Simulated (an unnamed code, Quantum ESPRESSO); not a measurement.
# Rh(100), 3 layers, 2×2 cell, S on a bridge site: simulated STM images, part 3 of 4

What would a tunnelling microscope show on Rh(100), 3 layers, 2×2 cell, S on a bridge site at either bias?

Quantum ESPRESSO 7.5; plane-wave DFT, PBE, GBRV ultrasoft pseudopotentials; geometry and cross-check by the unnamed code with PAW datasets.

So far. Step 2 (Relaxation with the unnamed code): The relaxation lowers the energy by 44 meV an atom. Held were the atoms numbered 1, 2, 3 and 4; the forces quoted are those on the free ones. Step 4 (Electrostatic potential): The vacuum slopes by 25 meV/Å, alike on both sides: the field of the images of an uncorrected polar slab, so these levels are no clean work functions.

### Step 5. Non-self-consistent run on a denser mesh

An energy window needs more k-points and empty bands than the ground state, and tightly converged tails in the vacuum.

File nscf.in:

```
&control
  prefix = 'nscf'
  outdir = './out'
  pseudo_dir = './pseudo'
  calculation = 'nscf'
/
&system
  ibrav = 0
  nat = 13
  ntyp = 2
  ecutwfc = 40
  ecutrho = 200
  occupations = 'smearing'
  smearing = 'gaussian'
  degauss = 0.01
  nbnd = 106
/
&electrons
  conv_thr = 1e-09
  mixing_beta = 0.4
  electron_maxstep = 120
  mixing_mode = 'local-TF'
  diago_full_acc = .true.
/
ATOMIC_SPECIES
  Rh  102.9055  rh_pbe_v1.4.uspp.F.UPF
  S   32.0600  s_pbe_v1.4.uspp.F.UPF
CELL_PARAMETERS angstrom
  5.37401153700000 0.00000000000000 0.00000000000000
  0.00000000000000 5.37401153700000 0.00000000000000
  0.00000000000000 0.00000000000000 20.80000000000000
ATOMIC_POSITIONS crystal
  Rh  0.000000000000 0.000000000000 0.360576923100
  Rh  0.000000000000 0.500000000000 0.360576923100
  Rh  0.500000000000 0.000000000000 0.360576923100
  Rh  0.500000000000 0.500000000000 0.360576923100
  Rh  0.250000000000 0.250168712738 0.449134341605
  Rh  0.250000000000 0.749831287262 0.449134341605
  Rh  0.750000000000 0.248566684062 0.450909086937
  Rh  0.750000000000 0.751433315938 0.450909086937
  Rh  -0.004598701403 0.000000000000 0.542125338076
  Rh  -0.000566041032 0.500000000000 0.539137489372
  Rh  0.504598701403 0.000000000000 0.542125338076
  Rh  0.500566041032 0.500000000000 0.539137489372
  S   0.250000000000 0.000000000000 0.625805386784
K_POINTS automatic
  8 8 1 0 0 0
```

Started as:

```
$ cp -r out/scf.save out/nscf.save
$ cp out/scf.xml out/nscf.xml
$ OMP_NUM_THREADS=1 mpirun -n 4 pw.x -nk 1 -in nscf.in > nscf.out
```

Output:

```text
[banner, memory and clock lines left out]
Program PWSCF v.7.5 starts
[citation notice left out]

[...]
Message from routine setup:
[...]
bravais-lattice index     =            0
     lattice parameter (alat)  =      10.1554  a.u.
     unit-cell volume          =    4053.7515 (a.u.)^3
     number of atoms/cell      =           13
     number of atomic types    =            2
     number of electrons       =       186.00
     number of Kohn-Sham states=          106
     kinetic-energy cutoff     =      40.0000  Ry
     charge density cutoff     =     200.0000  Ry
     Exchange-correlation=  SLA  PW   PBX  PBC
                           (   1   4   3   4   0   0   0)

[...]
PseudoPot. # 1 for Rh read from file:
     ./pseudo/rh_pbe_v1.4.uspp.F.UPF
     Pseudo is Ultrasoft + core correction, Zval = 15.0
     Generated by new atomic code, or converted to UPF format
     Using radial grid of  969 points,  7 beta functions with:
                l(1) =   0
                l(2) =   0
                l(3) =   1
                l(4) =   1
                l(5) =   2
                l(6) =   2
                l(7) =   2
     Q(r) pseudized with  8 coefficients,  rinner =    1.200   1.200   1.200
                                                       1.200   1.200

     PseudoPot. # 2 for S  read from file:
     ./pseudo/s_pbe_v1.4.uspp.F.UPF
     Pseudo is Ultrasoft + core correction, Zval =  6.0
     Generated by new atomic code, or converted to UPF format
     Using radial grid of  907 points,  6 beta functions with:
                l(1) =   0
                l(2) =   0
                l(3) =   1
                l(4) =   1
                l(5) =   2
                l(6) =   2
     Q(r) pseudized with  8 coefficients,  rinner =    1.300   1.300   1.300
                                                       1.300   1.300

     atomic species   valence    mass     pseudopotential
     Rh               15.00   102.90550     Rh( 1.00)
     S                 6.00    32.06000     S ( 1.00)

      4 Sym. Ops. (no inversion) found ( 2 have fractional translation)

[...]
number of k points=    25  Gaussian smearing, width (Ry)=  0.0100
[...]
Dense  grid:   193641 G-vectors     FFT dimensions: (  48,  45, 180)

     Smooth grid:   138543 G-vectors     FFT dimensions: (  48,  45, 160)

     The potential is recalculated from file :
     ./out/nscf.save/charge-density

     negative rho (up, down):  6.936E-01 0.000E+00
     Starting wfcs are  148 randomized atomic wfcs

     Band Structure Calculation
     Davidson diagonalization with overlap

     ethr =  5.38E-13,  avg # of iterations = 47.7

     End of band structure calculation

          k = 0.0000 0.0000 0.0000 ( 17363 PWs)   bands (ev):

   -44.6063 -44.5859 -44.5210 -44.5171 -44.4991 -44.3964 -44.3523 -44.2490
   -44.2197 -44.1968 -44.1526 -44.1266 -44.0976 -44.0820 -44.0084 -43.9935
   -43.9394 -43.8551 -43.8093 -43.8032 -43.8023 -43.7704 -43.7251 -43.5576
   -43.5550 -43.5316 -43.5231 -43.4813 -43.4775 -43.4745 -43.4738 -43.4618
   -43.4615 -43.4517 -43.4516 -43.4331 -10.4379  -4.4023  -3.3597  -3.2714
    -3.1272  -3.0884  -2.9812  -2.9030  -2.8912  -2.8766  -2.7002  -2.6950
    -2.5323  -2.0932  -1.9378  -1.7425  -1.4936  -1.2762  -1.1526  -1.1021
    -0.8102  -0.8096  -0.7657  -0.5438  -0.5287  -0.3987  -0.2543  -0.2086
    -0.1691  -0.1343  -0.0568  -0.0233  -0.0103   0.0454   0.3164   0.4717
     0.4806   0.9810   1.1086   1.1387   1.2589   1.6621   1.6856   1.7277
     1.7877   1.9624   1.9788   2.0479   2.1353   2.1980   2.4085   2.5275
     2.6251   2.6448   2.7076   2.7409   2.7859   2.8535   2.9559   3.1197
     3.1226   3.1257   3.3972   3.4983   3.5288   3.8346   3.9888   4.4891
     4.5410   5.0615

          k = 0.0000 0.1250 0.0000 ( 17325 PWs)   bands (ev):

   -44.5935 -44.5830 -44.5225 -44.5075 -44.4902 -44.3945 -44.3487 -44.2540
   -44.2231 -44.1958 -44.1660 -44.1261 -44.1001 -44.0987 -43.9992 -43.9839
   -43.9365 -43.8507 -43.8022 -43.7968 -43.7942 -43.7722 -43.7249 -43.5690
   -43.5520 -43.5428 -43.5223 -43.4910 -43.4817 -43.4756 -43.4738 -43.4659
   -43.4616 -43.4610 -43.4515 -43.4336 -10.4361  -4.3083  -3.2958  -3.2359
    -3.0608  -3.0408  -2.9192  -2.8651  -2.8256  -2.8252  -2.6706  -2.6526
    -2.4733  -2.0265  -1.8876  -1.7510  -1.5308  -1.2115  -1.1425  -1.1333
    -0.8433  -0.7954  -0.7257  -0.6188  -0.5438  -0.4810  -0.4207  -0.1909
    -0.1373  -0.1009  -0.0818   0.0011   0.0037   0.1020   0.1940   0.4535
     0.5642   0.8561   1.1606   1.2224   1.2675   1.4761   1.5178   1.7370
     1.7944   1.8909   1.9463   2.0311   2.1349   2.2224   2.3245   2.3658
     2.4673   2.5379   2.7358   2.7387   2.7841   2.7996   2.8733   2.8760
     3.0602   3.1683   3.2203   3.5923   3.6105   3.8145   3.8283   4.0945
     4.3246   4.9339

[...]
the Fermi energy is     2.4935 ev
     (compare with:     2.5119 eV, computed in scf)

[...]
```

Hardware: 4 MPI ranks of Arm Neoverse V2, shared host.

Numbers from this step:

* Fermi energy: 2.494 eV

Routines nest. By routine:

```tsv
routine	calls
PWSCF	1
electrons	1
c_bands	1
cegterg	72
h_psi	1289
vloc_psi	1289
fftw	155604
h_psi:calbec	1289
calbec	1289
add_vuspsi	1289
s_psi	1289
cdiaghg	1217
g_psi	1192
init_run	1
```

### Step 6. States from -0.5 to 0 eV

plot_num = 10 sums |ψ|² between emin and emax. In the Tersoff-Hamann picture the current is taken as proportional to this sum, best at low bias; filled states show at negative sample bias.

File ildos0.in:

```
&inputpp
  prefix = 'nscf'
  outdir = './out'
  filplot = 'ildos0.dat'
  plot_num = 10
  emin = 1.9935
  emax = 2.4935
/
```

Started as:

```
$ OMP_NUM_THREADS=1 mpirun -n 4 pp.x -in ildos0.in > ildos0.out
```

Output:

```text
[banner, memory and clock lines left out]
Program POST-PROC v.7.5 starts

          URL

     ./out/nscf.save/

     IMPORTANT: XC functional enforced from input :
     Exchange-correlation= PBE
                           (   1   4   3   4   0   0   0)
     Any further DFT definition will be discarded
     Please, verify this is what you really want

     negative rho (up, down):  6.936E-01 0.000E+00

     Calling punch_plot, plot_num =  10
     Writing data to file  ildos0.dat
     Message from routine chdens:
     namelist plot not found or invalid, exiting
```

Read from the output:

* corrugation, -0.5 to 0 eV, current set at 2.5 Å: 1.216 Å
* decay constant κ of the states from -0.5 to 0 eV (the density falls as exp(−2κz)): 1.330 Å⁻¹

Window -0.5 to 0 eV. The planar mean of the window's density by height over the top atom:

```tsv
height over the top atom (Å)	planar mean of the window's density (e/Å³)
1.50	6.4e-4
1.70	3.7e-4
1.90	2.1e-4
2.10	1.2e-4
2.30	7.3e-5
2.50	4.2e-5
2.70	2.5e-5
2.90	1.4e-5
3.10	8.3e-6
3.30	4.9e-6
3.50	2.9e-6
3.70	1.8e-6
3.90	1.1e-6
4.10	5.9e-7
4.30	2.9e-7
4.50	1.5e-7
4.70	1.2e-7
4.90	1.3e-7
```

Density over a1 and a2. Window -0.5 to 0 eV about the Fermi level; constant height, 2.5 Å over the top atom.

Values in units of 1e-4 e/Å³, 12 rows by 16 columns, each cell a mean:
```
0.6 0.9 1.2 1.4 1.5 1.3 1.0 0.7 0.4 0.2 0.1 0.1 0.1 0.1 0.2 0.3
0.5 0.8 1.1 1.3 1.3 1.2 0.9 0.6 0.4 0.2 0.1 0.1 0.1 0.1 0.2 0.3
0.4 0.7 0.9 1.0 1.0 0.9 0.7 0.5 0.3 0.2 0.1 0.1 0.1 0.1 0.2 0.3
0.3 0.5 0.6 0.7 0.7 0.6 0.5 0.4 0.3 0.2 0.1 0.1 0.1 0.1 0.1 0.2
0.2 0.3 0.4 0.5 0.5 0.4 0.4 0.3 0.2 0.2 0.1 0.1 0.1 0.1 0.1 0.2
0.2 0.3 0.3 0.4 0.4 0.3 0.3 0.2 0.2 0.1 0.1 0.1 0.1 0.1 0.1 0.2
0.2 0.3 0.3 0.4 0.4 0.4 0.3 0.2 0.2 0.1 0.1 0.1 0.1 0.1 0.1 0.2
0.3 0.4 0.5 0.5 0.5 0.5 0.4 0.3 0.2 0.2 0.1 0.1 0.1 0.1 0.1 0.2
0.4 0.5 0.7 0.8 0.8 0.7 0.6 0.4 0.3 0.2 0.1 0.1 0.1 0.1 0.2 0.2
0.5 0.7 0.9 1.1 1.1 1.0 0.8 0.5 0.3 0.2 0.1 0.1 0.1 0.1 0.2 0.3
0.5 0.8 1.1 1.3 1.4 1.2 0.9 0.6 0.4 0.2 0.1 0.1 0.1 0.1 0.2 0.3
0.6 0.9 1.2 1.4 1.5 1.3 1.0 0.7 0.4 0.2 0.1 0.1 0.1 0.1 0.2 0.3
```
Columns: a1 from 0 to 0.979; rows upwards: a2 from 0 to 0.978.

Tip height over the top atom over a1 and a2. Window -0.5 to 0 eV about the Fermi level; constant current, set by the mean density at 2.5 Å.

Ten even steps from '0' (1.71 Å) to '9' (2.91 Å), each cell a mean:
```
778999999999887654321000012456
778999999999887654321000012456
678899999999887654321000012455
678889999998877654321000012345
677888999988876654321000012345
567788888888776543210000012345
566777788777665543210000011234
456667777776655432210000011234
445566666666554332110000001223
344555666655544332110000001123
344555555555443322110000011123
344555555555443322110000001123
445556666665544332110000001223
455666677666654432110000011233
556677777777665443210000011234
566778888877766543210000012234
667788888888776543220000012345
677889999988877654321000012345
678899999998877654321000012355
778899999999887654321000012456
778999999999887654321000012456
778999999999887654321000012456
```
Columns: a1 from 0 to 0.979; rows upwards: a2 from 0 to 0.978.

Density of the states in the window in the ca plane at fractional y = 0.000, with atoms of Rh and S within 0.2 Å of it.

Ten steps, logarithmic in the rise over the least value, from '0' (0.00 Å⁻³) to '9' (0.39 Å⁻³), each cell a mean:
```
00001247989852012367786321000000000000000000
00001235677631122347665321000000000000000000
00000123444311222224443210000000000000000000
00000123433212332123333210000000000000000000
00001134566421222245554310000000000000000000
00001246888851112358775321000000000000000000
00001247989962002477786321100000000000000000
00001247889962011478874333210000000000000000
00001235677631221246652344421000000000000000
00000123444212332122322344432000000000000000
00000123443212332112212354442000000000000000
00000134566421221134542344431000000000000000
00001246788852111367873333321000000000000000
00001247989962001488785322110000000000000000
```
Columns run along c (16.0 Å, from fractional 0.20 to 0.97 of the cell), rows up along a (5.4 Å). Atoms in or near the plane, at fractional coordinates: Rh at (0.36, 0.00), Rh at (0.36, 0.50), Rh at (0.54, 0.00), Rh at (0.54, 0.50), S at (0.63, 0.25).

Shared out to the nearest atoms, the density of the states in the window has 97 % on Rh; its largest share on one atom is 10 % (Rh2), and it takes 10 of the 13 atoms to pass 80 %.

### Step 7. States from 0 to 0.5 eV

File ildos1.in:

```
&inputpp
  prefix = 'nscf'
  outdir = './out'
  filplot = 'ildos1.dat'
  plot_num = 10
  emin = 2.4935
  emax = 2.9935
/
```

Started as:

```
$ OMP_NUM_THREADS=1 mpirun -n 4 pp.x -in ildos1.in > ildos1.out
```

Numbers from this step:

- corrugation, 0 to 0.5 eV, current set at 2.5 Å: 1.441 Å
- decay constant κ of the states from 0 to 0.5 eV (the density falls as exp(−2κz)): 1.316 Å⁻¹

Window 0 to 0.5 eV. The planar mean of the window's density by height over the top atom:

```tsv
height over the top atom (Å)	planar mean of the window's density (e/Å³)
1.50	7.4e-4
1.70	4.3e-4
1.90	2.5e-4
2.10	1.4e-4
2.30	8.4e-5
2.50	4.9e-5
2.70	2.9e-5
2.90	1.7e-5
3.10	9.8e-6
3.30	5.8e-6
3.50	3.5e-6
3.70	2.1e-6
3.90	1.3e-6
4.10	7.2e-7
4.30	3.9e-7
4.50	2.1e-7
4.70	1.6e-7
4.90	1.5e-7
```

Density over a1 and a2. Window 0 to 0.5 eV about the Fermi level; constant height, 2.5 Å over the top atom.

Ten even steps from '0' (0.06 × 1e-4 e/Å³) to '9' (2.21 × 1e-4 e/Å³), each cell a mean:
```
235678999987543211000000000011
234678999876543211000000000011
234567888876533211000000000011
223456777665432110000000000011
123345555554322110000000000001
112334444433221100000000000001
111222333222111000000000000000
001111122111110000000000000000
000011111111000000000000000000
000000000000000000000000000000
000000000000000000000000000000
000000000000000000000000000000
000000010000000000000000000000
000111111111100000000000000000
011122222221111000000000000000
112223333332211100000000000000
122344455443321110000000000001
223455666654432110000000000011
234567777765432211000000000011
234567898876543211000000000011
234678999986543211000000000011
235678999987543211000000000011
```
Columns: a1 from 0 to 0.979; rows upwards: a2 from 0 to 0.978.

Tip height over the top atom over a1 and a2. Window 0 to 0.5 eV about the Fermi level; constant current, set by the mean density at 2.5 Å.

Values in Å, 12 rows by 16 columns, each cell a mean:
```
2.65 2.82 2.93 2.98 2.99 2.95 2.86 2.71 2.51 2.22 1.88 1.64 1.62 1.78 2.10 2.42
2.61 2.77 2.88 2.93 2.94 2.90 2.81 2.67 2.46 2.18 1.85 1.64 1.61 1.76 2.07 2.37
2.50 2.67 2.77 2.83 2.84 2.80 2.71 2.56 2.35 2.09 1.80 1.62 1.59 1.72 1.99 2.27
2.32 2.48 2.59 2.64 2.65 2.61 2.52 2.38 2.18 1.95 1.75 1.64 1.62 1.70 1.87 2.10
2.06 2.20 2.30 2.36 2.37 2.33 2.24 2.11 1.96 1.82 1.72 1.67 1.66 1.70 1.79 1.91
1.87 1.94 2.00 2.04 2.05 2.02 1.96 1.89 1.83 1.76 1.72 1.70 1.69 1.71 1.75 1.80
1.90 1.99 2.06 2.11 2.12 2.08 2.02 1.93 1.85 1.77 1.72 1.69 1.69 1.71 1.75 1.82
2.13 2.28 2.39 2.44 2.45 2.41 2.32 2.19 2.01 1.85 1.73 1.66 1.65 1.70 1.81 1.95
2.37 2.54 2.65 2.70 2.71 2.67 2.58 2.44 2.23 1.99 1.76 1.63 1.61 1.70 1.91 2.16
2.54 2.70 2.81 2.86 2.87 2.83 2.74 2.60 2.39 2.12 1.81 1.62 1.59 1.73 2.02 2.30
2.63 2.79 2.89 2.95 2.96 2.92 2.83 2.69 2.48 2.20 1.86 1.64 1.61 1.77 2.08 2.39
2.66 2.82 2.93 2.99 2.99 2.96 2.87 2.72 2.51 2.22 1.88 1.65 1.62 1.78 2.11 2.42
```
Columns: a1 from 0 to 0.979; rows upwards: a2 from 0 to 0.978.

### Step 8. Image for the window -1.5 to 0 eV

File ildos2.in:

```
&inputpp
  prefix = 'nscf'
  outdir = './out'
  filplot = 'ildos2.dat'
  plot_num = 10
  emin = 0.9935
  emax = 2.4935
/
```

Started as:

```
$ OMP_NUM_THREADS=1 mpirun -n 4 pp.x -in ildos2.in > ildos2.out
```

This step gave:

| Quantity | Value |
| --- | --- |
| corrugation, -1.5 to 0 eV, current set at 2.5 Å | 1.173 Å |
| decay constant κ of the states from -1.5 to 0 eV (the density falls as exp(−2κz)) | 1.371 Å⁻¹ |

Window -1.5 to 0 eV. Table of planar mean of the window's density by height over the top atom:

```tsv
height over the top atom (Å)	planar mean of the window's density (e/Å³)
1.50	0.00149
1.70	8.5e-4
1.90	4.9e-4
2.10	2.8e-4
2.30	1.6e-4
2.50	9.2e-5
2.70	5.3e-5
2.90	3.0e-5
3.10	1.7e-5
3.30	9.9e-6
3.50	5.9e-6
3.70	3.6e-6
3.90	2.1e-6
4.10	1.1e-6
4.30	4.8e-7
4.50	2.1e-7
4.70	2.2e-7
4.90	3.1e-7
```

Tip height over the top atom over a1 and a2. Window -1.5 to 0 eV about the Fermi level; constant current, set by the mean density at 2.5 Å.

Ten even steps from '0' (1.80 Å) to '9' (2.94 Å), each cell a mean:
```
778899999999887654321111123456
678899999999887654321111123456
678889999998877654321100112345
677888999988876554321000112345
567788888887766543211000012344
556777788777665443210000011234
455667777766654432110000001223
345556666665544322110000001123
334455555554443321100000000122
233444444444333221100000000112
223344444443332221100000000112
233344444444332221100000000112
334444555544433221100000000112
344555555555443322100000001122
445566666666554332110000001123
456677777776655432210000001234
566778888877765543210000012234
667788888888776543221000012345
677889999988877654321000112345
678899999998877654321100122345
778899999999887654321111123456
778999999999887654321111123456
```
Columns: a1 from 0 to 0.979; rows upwards: a2 from 0 to 0.978.

[end of part 3 of 4]

[Logs are printed without paths, hosts, clocks, repeated set-up lines and the standing remarks that a program may print on its own settings, such as how far it seeks lower states.]

[Hosts, paths, dates, database ids (printed as entryN), source tags and the programs' standing remarks are cut or masked in the printed files.]

[Maps of the electrostatic potential energy from the unnamed code leave out the sawtooth potential of an applied field or a dipole correction, so their vacuum need not be flat; planar profiles and work functions include it.]
